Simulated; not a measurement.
# A thicker film of SiC (10-10) from four thinner ones

In a field along its normal an insulating film takes a dipole p. Written as a length, p/(ε₀AE), it should grow by 1 − 1/ε for each ångström added.

How it was computed: unnamed code, plane waves with PAW datasets (the program's set soft_2), PBEsol; wurtzite films relaxed at a bulk in-plane lattice constant near the measured one, then held in weak fields of both signs with a dipole correction (A is the cell's area, E the outer field).

| run | distance between the outer atoms (Å) | p/(ε₀AE) (Å) |
| --- | --- | --- |
| 3 units | 6.035 | 7.781 |
| 4 units | 8.698 | 10.063 |
| 5 units | 11.364 | 12.336 |
| 6 units | 14.028 | 14.616 |
| 8 units | 19.356 | ? |

**Question.** What value belongs in the row marked “?”, and how far can the other rows tell?

A least-squares line through the 4 rows shown has slope 0.8549 and intercept 2.6233; no row lies more than 0.004 Å off it. That slope means ε = 1/(1 − 0.8549) = 6.89. At 19.356 it gives 0.8549 × 19.356 + 2.6233 = 19.171 Å, beyond the rows fitted. Rounding and scatter of the rows alone allow about ±0.009 Å there.

The run itself gives 19.180 Å: a miss of +0.009 Å, or 0.0 % of the value. The length is met to within 1 %, though ε is more sensitive than the length: the two thickest films give ε = 6.97.

**Limits.** This is the electronic response alone. A unit is one step of the cut along the normal (a plane, a pair of planes or a cell), and the layers relax along it, away from their bulk spacing where the functional's lattice constant differs from the one held.

Measured cost of this study's runs, whether or not they are used above (PBEsol, SiC, k-mesh 8×6×1, cutoff 420 eV), all on 4 threads of Arm Neoverse V1, shared host:

| run | atoms | runs | wall time |
| --- | --- | --- | --- |
| relaxation of atoms | 12 | 3 | 25 to 45 s each |
| SCF | 12 | 3 | 10 to 12 s each |
| relaxation of atoms | 16 | 1 | 69 s |
| SCF | 16 | 3 | 17 to 20 s each |
| relaxation of atoms | 20 | 3 | 62 s to 1.9 min each |
| SCF | 20 | 3 | 25 to 30 s each |
| relaxation of atoms | 24 | 3 | 86 s to 2.7 min each |
| SCF | 24 | 3 | 36 to 43 s each |
| relaxation of atoms | 32 | 1 | 3.6 min |
| SCF and DOS | 32 | 1 | 64 s |
| SCF | 32 | 2 | 70 s each |
